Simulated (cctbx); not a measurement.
**BaCd3: precision against data quality**

Space group Pnma (no. 62), a = 6.7160 Å, b = 9.8960 Å, c = 6.8390 Å, α = 90.00°, β = 90.00°, γ = 90.00°.

| atom | mult. | x | y | z | Ueq (Å²) |
| --- | --- | --- | --- | --- | --- |
| Ba1 | 4 | 0.4872 | 1/4 | 0.5352 | 0.0037 |
| Cd1 | 4 | 0.9896 | 1/4 | 0.4844 | 0.0035 |
| Cd2 | 8 | 0.2237 | 0.4881 | 0.2758 | 0.0034 |

This is a model crystal, built by substitution and not relaxed, with assumed displacement parameters.

Five simulated data sets (cctbx; Mo Kα, λ = 0.71073 Å; 3 % proportional error) differ in resolution or exposure (noise floor 15 counts in the first three, 8 in the last two). Each is refined with the right model, isotropic at 1.1 Å and anisotropic otherwise. How do the figures of merit and the uncertainties move?

| d min (Å) | top counts | ⟨I/σ⟩ (unmerged, absences included) | unique | param. (scale apart) | Rint | R1 | GooF | largest s.u. xyz (fractional) | s.u. U of Cd1 (Å²) | largest error (Å) |
| --- | --- | --- | --- | --- | --- | --- | --- | --- | --- | --- |
| 1.1 | 40000 | 11.8 | 186 | 10 | 0.028 | 0.0142 | 0.96 | 0.00015 | 0.0004 | 0.0010 |
| 0.84 | 40000 | 11.8 | 411 | 21 | 0.031 | 0.0146 | 0.95 | 0.00009 | 0.0003 | 0.0007 |
| 0.6 | 40000 | 11.1 | 1121 | 21 | 0.033 | 0.0178 | 0.96 | 0.00005 | 0.0001 | 0.0008 |
| 0.75 | 300 | 0.7 | 586 | 21 | 0.486 | 0.1256 | 0.95 | 0.00302 | 0.0064 | 0.0112 |
| 0.75 | 3000 | 3.9 | 586 | 21 | 0.096 | 0.0421 | 0.95 | 0.00035 | 0.0008 | 0.0028 |

The number of reflections grows roughly as 1/d³: 186, 411 and 1121 here. R1 follows the noise rather than the truth: at 300 counts it is 0.1256, at 3000 counts 0.0421, while GooF is 0.95 and 0.95: the weights 1/σ² carry the noise. The s.u. of U (U11 where anisotropic) for Cd1 goes 0.0004, 0.0003, 0.0001 Å² with resolution and 0.0064, 0.0008 Å² with exposure.

Hardware for the 0.6 Å refinement: 0.36 s on 1 thread of Arm Neoverse V2 (shared host), peak memory 0.09 GiB.
